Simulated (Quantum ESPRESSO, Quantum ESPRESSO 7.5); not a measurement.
## 1T-BiTeBr, 1 layer: a series in biaxial strain

Wanted: a table for 1T-BiTeBr, 1 layer against biaxial strain, and what can be fitted to it.

Calculated with Quantum ESPRESSO 7.5; plane-wave DFT, PBE, GBRV ultrasoft pseudopotentials.

### Step 1. Starting point

The cell holds 3 atoms: 1 Br, 1 Bi and 1 Te. Cell: a = 4.296 Å, b = 4.296 Å, c = 18.111 Å, α = 90.0°, β = 90.0°, γ = 120.0°. It derives from BiTeBr. Vacuum lies along c.

Structure file:

```cif
data_structure
_symmetry_space_group_name_H-M 'P 1'
_symmetry_Int_Tables_number 1
_cell_length_a 4.2965
_cell_length_b 4.2965
_cell_length_c 18.1108
_cell_angle_alpha 90.000
_cell_angle_beta 90.000
_cell_angle_gamma 120.000
_cell_volume 289.53
loop_
_atom_site_label
_atom_site_type_symbol
_atom_site_fract_x
_atom_site_fract_y
_atom_site_fract_z
_atom_site_occupancy
Br1 Br 0.66667 0.33333 0.41412 1
Bi2 Bi 0.00000 0.00000 0.49496 1
Te3 Te 0.33333 0.66667 0.58588 1
```

Set-up: Cell and atoms are first relaxed; each strained cell is then held and the atoms relax in it. A periodic run with 15 Å of vacuum in the starting cell and a dipole correction gives the vacuum levels, and bands follow along a path.

Members -2, -1, 0, 1 and 2 took the same steps and show in the table alone.

This sheet is a model structure: its symmetry is held, and its stability is not tested here.

### Step 2. Variable-cell relaxation of the reference

What the set-up leaves free in this member is relaxed.

Contents of ref.relax.in:

```
&control
  prefix = 'ref.relax'
  outdir = './out'
  pseudo_dir = './pseudo'
  nstep = 80
  forc_conv_thr = 0.0004
  calculation = 'vc-relax'
  etot_conv_thr = 1e-06
/
&system
  ibrav = 0
  nat = 3
  ntyp = 3
  ecutwfc = 50
  ecutrho = 250
  occupations = 'smearing'
  smearing = 'fd'
  degauss = 0.004
/
&electrons
  conv_thr = 1e-09
  mixing_beta = 0.4
  electron_maxstep = 120
  mixing_mode = 'plain'
/
&ions
/
&cell
  cell_dofree = '2Dxy'
  press_conv_thr = 0.3
/
ATOMIC_SPECIES
  Br  79.9040  br_pbe_v1.4.uspp.F.UPF
  Bi  208.9804  bi_pbe_v1.uspp.F.UPF
  Te  127.6000  te_pbe_v1.uspp.F.UPF
CELL_PARAMETERS angstrom
  4.29650000000000 0.00000000000000 0.00000000000000
  -2.14825000000000 3.72087814735984 0.00000000000000
  0.00000000000000 0.00000000000000 18.11082310012416
ATOMIC_POSITIONS crystal
  Br  0.666666666700 0.333333333300 0.414117014922
  Bi  0.000000000000 0.000000000000 0.494959599162
  Te  0.333333333300 0.666666666700 0.585882985078
K_POINTS automatic
  12 12 1 0 0 0
```

The run is started by

```bash
$ OMP_NUM_THREADS=1 mpirun -n 4 pw.x -nk 4 -in ref.relax.in > ref.relax.out
```

The log of the run:

```text
Program PWSCF v.7.5 starts
[citation notice left out]

     Parallel version (MPI & OpenMP), running on       4 processor cores
     Number of MPI processes:                 4
     Threads/MPI process:                     1

     MPI processes distributed on     1 nodes
[...]
Current dimensions of program PWSCF are:
     Max number of different atomic species (ntypx) = 10
     Max number of k-points (npk) =  40000
     Max angular momentum in pseudopotentials (lmaxx) =  4
     Message from routine setup:
     using ibrav=0 with symmetry is DISCOURAGED, use correct ibrav instead

     K-points division:     npool     =       4
     Subspace diagonalization in iterative solution of the eigenvalue problem:
     a serial algorithm will be used

     G-vector sticks info
     --------------------
     sticks:   dense  smooth     PW     G-vecs:    dense   smooth      PW
     Sum        1147     913    253               130463    93443   14339

     Using Slab Decomposition

     bravais-lattice index     =            0
     lattice parameter (alat)  =       8.1192  a.u.
     unit-cell volume          =    1953.8673 (a.u.)^3
     number of atoms/cell      =            3
     number of atomic types    =            3
     number of electrons       =        28.00
     number of Kohn-Sham states=           18
     kinetic-energy cutoff     =      50.0000  Ry
     charge density cutoff     =     250.0000  Ry
     scf convergence threshold =      1.0E-09
     mixing beta               =       0.4000
     number of iterations used =            8  plain     mixing
     energy convergence thresh.=      1.0E-06
     force convergence thresh. =      4.0E-04
     press convergence thresh. =      3.0E-01
     Exchange-correlation= SLA  PW   PBE  PBE
                           (   1   4   3   4   0   0   0)
     nstep                     =           80

     celldm(1)=   8.119208  celldm(2)=   0.000000  celldm(3)=   0.000000
     celldm(4)=   0.000000  celldm(5)=   0.000000  celldm(6)=   0.000000

     crystal axes: (cart. coord. in units of alat)
               a(1) = (   1.000000   0.000000   0.000000 )
               a(2) = (  -0.500000   0.866025   0.000000 )
               a(3) = (   0.000000   0.000000   4.215250 )

     reciprocal axes: (cart. coord. in units 2 pi/alat)
               b(1) = (  1.000000  0.577350 -0.000000 )
               b(2) = (  0.000000  1.154701  0.000000 )
               b(3) = (  0.000000 -0.000000  0.237234 )

     PseudoPot. # 1 for Br read from file:
     ./pseudo/br_pbe_v1.4.uspp.F.UPF
     Pseudo is Ultrasoft + core correction, Zval =  7.0
     Generated by new atomic code, or converted to UPF format
     Using radial grid of  879 points,  6 beta functions with:
                l(1) =   0
                l(2) =   0
                l(3) =   1
                l(4) =   1
                l(5) =   2
                l(6) =   2
     Q(r) pseudized with  8 coefficients,  rinner =    1.100   1.100   1.100
                                                       1.100   1.100

     PseudoPot. # 2 for Bi read from file:
     ./pseudo/bi_pbe_v1.uspp.F.UPF
     Pseudo is Ultrasoft + core correction, Zval = 15.0
     Generated by new atomic code, or converted to UPF format
     Using radial grid of  899 points,  6 beta functions with:
                l(1) =   0
                l(2) =   0
                l(3) =   1
                l(4) =   1
                l(5) =   2
                l(6) =   2
     Q(r) pseudized with  6 coefficients,  rinner =    1.000   1.000   1.000
                                                       1.000   1.000

     PseudoPot. # 3 for Te read from file:
     ./pseudo/te_pbe_v1.uspp.F.UPF
     Pseudo is Ultrasoft + core correction, Zval =  6.0
     Generated by new atomic code, or converted to UPF format
     Using radial grid of  891 points,  5 beta functions with:
                l(1) =   0
                l(2) =   0
                l(3) =   1
                l(4) =   1
                l(5) =   2
     Q(r) pseudized with  6 coefficients,  rinner =    1.800   1.800   1.800
                                                       1.800   1.800

     atomic species   valence    mass     pseudopotential
     Br                7.00    79.90400     Br( 1.00)
     Bi               15.00   208.98040     Bi( 1.00)
     Te                6.00   127.60000     Te( 1.00)

      6 Sym. Ops. (no inversion) found

   Cartesian axes

     site n.     atom                  positions (alat units)
         1        Br     tau(   1) = (   0.5000000   0.2886751   1.7456069  )
         2        Bi     tau(   2) = (   0.0000000   0.0000000   2.0863786  )
         3        Te     tau(   3) = (  -0.0000000   0.5773503   2.4696435  )

     number of k points=    19  Fermi-Dirac smearing, width (Ry)=  0.0040
                       cart. coord. in units 2pi/alat
        k(    1) = (   0.0000000   0.0000000   0.0000000), wk =   0.0138889
        k(    2) = (   0.0000000   0.0962250   0.0000000), wk =   0.0833333
        k(    3) = (   0.0000000   0.1924501   0.0000000), wk =   0.0833333
        k(    4) = (   0.0000000   0.2886751   0.0000000), wk =   0.0833333
        k(    5) = (   0.0000000   0.3849002   0.0000000), wk =   0.0833333
        k(    6) = (   0.0000000   0.4811252   0.0000000), wk =   0.0833333
        k(    7) = (   0.0000000  -0.5773503   0.0000000), wk =   0.0416667
        k(    8) = (   0.0833333   0.1443376   0.0000000), wk =   0.0833333
        k(    9) = (   0.0833333   0.2405626   0.0000000), wk =   0.1666667
        k(   10) = (   0.0833333   0.3367877   0.0000000), wk =   0.1666667
[...]
k(   19) = (   0.3333333   0.5773503   0.0000000), wk =   0.0277778

     Dense  grid:   130463 G-vectors     FFT dimensions: (  45,  45, 180)

     Smooth grid:    93443 G-vectors     FFT dimensions: (  40,  40, 160)

     Estimated max dynamical RAM per process >     223.30 MB

     Estimated total dynamical RAM >     797.63 MB

     Check: negative core charge=   -0.000001

     Initial potential from superposition of free atoms

     starting charge      26.9997, renormalised to      28.0000

     negative rho (up, down):  4.580E-02 0.000E+00
     Starting wfcs are   17 randomized atomic wfcs +    1 random wfcs

     total cpu time spent up to now is        2.3 secs

     per-process dynamical memory:   109.2 Mb

     Self-consistent Calculation

     iteration #  1     ecut=    50.00 Ry     beta= 0.40
     Davidson diagonalization with overlap
     ethr =  1.00E-02,  avg # of iterations =  5.9

[...]
-0.00000000   0.00008913   0.00000000           -0.00       13.11        0.00
  -0.00000000  -0.00000000   0.00010803           -0.00       -0.00       15.89

     Energy error            =      7.1E-03 Ry
     Gradient error          =      4.3E-02 Ry/Bohr
     Cell gradient error     =      1.3E+01 kbar

     number of scf cycles    =   3
     number of bfgs steps    =   2

     enthalpy           old  =    -258.7104907693 Ry
     enthalpy           new  =    -258.7175932848 Ry

     CASE: enthalpy          _new < enthalpy          _old

     new trust radius        =       0.1086130177 bohr
     new conv_thr            =       0.0000000010 Ry

     new unit-cell volume =   2007.94012 a.u.^3 (   297.54603 Ang^3 )
     density =      2.32431 g/cm^3

CELL_PARAMETERS (angstrom)
   4.355546638  -0.000000000   0.000000000
  -2.177773319   3.772014036   0.000000000
   0.000000000   0.000000000  18.110823100

ATOMIC_POSITIONS (crystal)
Br               0.6666666667        0.3333333333        0.4069044099
Bi               0.0000000000        0.0000000000        0.4974746172
Te               0.3333333333        0.6666666667        0.5905805720

[...]
NEW-OLD atomic charge density approx. for the potential
     New effective cutoffs (rho, wfc):  249.28   49.95

     Check: negative core charge=   -0.000001

     negative rho (up, down):  3.959E-02 0.000E+00

     total cpu time spent up to now is       88.0 secs

     per-process dynamical memory:   118.2 Mb

[...]
!    total energy              =    -258.72494890 Ry
[...]
Total force =     0.033114     Total SCF correction =     0.000017
[...]
number of bfgs steps    =   3
[...]
new trust radius        =       0.1629195265 bohr
[...]
!    total energy              =    -258.72960849 Ry
[...]
Total force =     0.006905     Total SCF correction =     0.000030
[...]
number of bfgs steps    =   4
[...]
new trust radius        =       0.0313137552 bohr
[...]
!    total energy              =    -258.72975464 Ry
[...]
Total force =     0.002545     Total SCF correction =     0.000005
[...]
number of bfgs steps    =   5
[...]
new trust radius        =       0.0082905504 bohr
[...]
!    total energy              =    -258.72978121 Ry
[...]
Total force =     0.001638     Total SCF correction =     0.000020
[...]
number of bfgs steps    =   6
[...]
new trust radius        =       0.0091196055 bohr
[...]
!    total energy              =    -258.72982218 Ry
[...]
Total force =     0.000891     Total SCF correction =     0.000010
[...]
number of bfgs steps    =   7
[...]
new trust radius        =       0.0136794082 bohr
[...]
!    total energy              =    -258.72989591 Ry
[...]
Total force =     0.000578     Total SCF correction =     0.000004
[...]
number of bfgs steps    =   8
[...]
new trust radius        =       0.0205191123 bohr
[...]
!    total energy              =    -258.72999683 Ry
[...]
Total force =     0.001325     Total SCF correction =     0.000005
[...]
number of bfgs steps    =   9
[...]
new trust radius        =       0.0307786684 bohr
[...]
Self-consistent Calculation

     iteration #  1     ecut=    50.00 Ry     beta= 0.40
     Davidson diagonalization with overlap
     ethr =  1.00E-06,  avg # of iterations =  4.0

     Threshold (ethr) on eigenvalues was too large:
     Diagonalizing with lowered threshold

     Davidson diagonalization with overlap
     ethr =  2.76E-08,  avg # of iterations =  3.7

     negative rho (up, down):  4.444E-02 0.000E+00

     total cpu time spent up to now is      290.5 secs

     total energy              =    -258.73009706 Ry
     estimated scf accuracy    <       0.00000841 Ry

[...]
iteration #  9     ecut=    50.00 Ry     beta= 0.40
[...]
negative rho (up, down):  4.444E-02 0.000E+00

[...]
End of self-consistent calculation

          k = 0.0000 0.0000 0.0000 ( 11603 PWs)   bands (ev):

   -24.6084 -24.6084 -24.6039 -24.5977 -24.5977 -16.2072 -13.7182 -10.1963
    -3.8490  -3.7376  -3.7376  -2.6159  -2.5087  -2.5087  -0.6925   0.3089
     0.3089   3.0558

          k = 0.0000 0.0948 0.0000 ( 11651 PWs)   bands (ev):

   -24.6087 -24.6075 -24.6033 -24.5984 -24.5978 -16.1859 -13.6751 -10.2420
    -4.0508  -3.8051  -3.7894  -2.9375  -2.5570  -2.3697  -0.3568   0.2933
     0.4176   3.1536

          k = 0.0000 0.1895 0.0000 ( 11634 PWs)   bands (ev):

   -24.6097 -24.6048 -24.6017 -24.6001 -24.5982 -16.1267 -13.5478 -10.3828
    -4.5194  -3.9925  -3.9800  -3.2432  -2.6698  -2.3098  -0.1241   0.6724
     0.7130   3.3705

          k = 0.0000 0.2843 0.0000 ( 11644 PWs)   bands (ev):

   -24.6116 -24.6026 -24.6012 -24.5991 -24.5986 -16.0436 -13.3435 -10.6214
    -5.0440  -4.2828  -4.1986  -3.2994  -2.7956  -2.4902  -0.0055   0.9377
     1.2383   3.5518

          k = 0.0000 0.3791 0.0000 ( 11688 PWs)   bands (ev):

   -24.6139 -24.6044 -24.5994 -24.5973 -24.5966 -15.9577 -13.0813 -10.9369
    -5.4777  -4.4855  -4.3971  -3.2898  -2.9025  -2.7735   0.1490   1.1241
     1.4238   3.4741

          k = 0.0000 0.4738 0.0000 ( 11670 PWs)   bands (ev):

   -24.6157 -24.6056 -24.5997 -24.5947 -24.5946 -15.8930 -12.8129 -11.2564
    -5.7514  -4.5781  -4.5317  -3.3255  -2.9731  -2.9578   0.2440   1.2190
     1.4247   3.3094

[...]
the Fermi energy is    -1.4106 ev

!    total energy              =    -258.73009882 Ry
     estimated scf accuracy    <          1.6E-12 Ry
     smearing contrib. (-TS)   =      -0.00000000 Ry
     internal energy E=F+TS    =    -258.73009881 Ry

     The total energy is F=E-TS. E is the sum of the following terms:
     one-electron contribution =    -593.41249714 Ry
     hartree contribution      =     302.57316230 Ry
     xc contribution           =    -105.10497767 Ry
     ewald contribution        =     137.21421370 Ry

     convergence has been achieved in   9 iterations

     negative rho (up, down):  4.444E-02 0.000E+00

     Forces acting on atoms (cartesian axes, Ry/au):

     atom    1 type  1   force =     0.00000000    0.00000000    0.00153483
     atom    2 type  2   force =    -0.00000000   -0.00000000   -0.00081010
     atom    3 type  3   force =     0.00000000    0.00000000   -0.00072473

     Total force =     0.001881     Total SCF correction =     0.000001

     Computing stress (Cartesian axis) and pressure

     negative rho (up, down):  4.444E-02 0.000E+00
          total   stress  (Ry/bohr**3)                   (kbar)     P=       -0.99
  -0.00000819  -0.00000000   0.00000000           -1.20       -0.00        0.00
   0.00000000  -0.00000819   0.00000000            0.00       -1.20        0.00
  -0.00000000  -0.00000000  -0.00000388           -0.00       -0.00       -0.57

     Energy error            =      1.0E-04 Ry
     Gradient error          =      1.5E-03 Ry/Bohr
     Cell gradient error     =      1.2E+00 kbar

     number of scf cycles    =  11
     number of bfgs steps    =  10

     enthalpy           old  =    -258.7299968291 Ry
     enthalpy           new  =    -258.7300988165 Ry

     CASE: enthalpy          _new < enthalpy          _old

     new trust radius        =       0.0354590445 bohr
     new conv_thr            =            3.8E-11 Ry

     new unit-cell volume =   1998.74344 a.u.^3 (   296.18322 Ang^3 )
```

The job ended after 7.7 min (4 MPI ranks of Arm Neoverse V1, shared host; peak memory 0.93 GiB).

Step by step:

```csv
step,energy less that of the first step (eV),largest force (eV/Å),volume (Å³)
1,0.0000,1.6925,289.53
2,-0.1112,1.3978,291.77
3,-0.2079,1.0956,294.14
4,-0.3079,0.6819,297.55
5,-0.3713,0.1399,302.39
6,-0.3733,0.0492,303.08
7,-0.3737,0.0298,303.02
8,-0.3742,0.0182,302.71
9,-0.3752,0.0120,301.96
10,-0.3766,0.0273,300.59
11,-0.3780,0.0395,298.54
12,-0.3788,0.0321,296.18
13,-0.3789,0.0163,295.85
14,-0.3789,0.0014,295.84
15,-0.3789,0.0009,295.90
16,-0.3789,0.0009,295.90
```

```csv
cell as run,before,after,change
a (Å),4.296,4.343,+1.1 %
b (Å),4.296,4.343,+1.1 %
```

The atoms that moved most (Å, along periodic axes as changes of fractional coordinates times the final cell, across vacuum about the mean position):

```csv
atom,dx,dy,dz,length
Br1,0.000,0.000,-0.271,0.271
Te3,0.000,0.000,0.187,0.187
Bi2,0.000,0.000,0.084,0.084
```

Final coordinates:

```cif
data_structure
_symmetry_space_group_name_H-M 'P 1'
_symmetry_Int_Tables_number 1
_cell_length_a 4.3435
_cell_length_b 4.3435
_cell_length_c 18.1108
_cell_angle_alpha 90.000
_cell_angle_beta 90.000
_cell_angle_gamma 120.000
_cell_volume 295.90
loop_
_atom_site_label
_atom_site_type_symbol
_atom_site_fract_x
_atom_site_fract_y
_atom_site_fract_z
_atom_site_occupancy
Br1 Br 0.66667 0.33333 0.39913 1
Bi2 Bi 0.00000 0.00000 0.49960 1
Te3 Te 0.33333 0.66667 0.59623 1
```

 The last row is no step: it is a fresh SCF in the final cell with a new plane-wave basis, +0 meV from the row before.

Numbers from this step:

```
free energy  : -3520.2032 eV
Fermi energy : -1.343 eV
```

[end of part 1 of 7]

[Logs are printed without paths, hosts, clocks, repeated set-up lines and the standing remarks that a program may print on its own settings, such as how far it seeks lower states.]

[Hosts, paths, dates, database ids (printed as entryN), source tags and the programs' standing remarks are cut or masked in the printed files.]

[Maps of the electrostatic potential energy from the unnamed code leave out the sawtooth potential of an applied field or a dipole correction, so their vacuum need not be flat; planar profiles and work functions include it.]
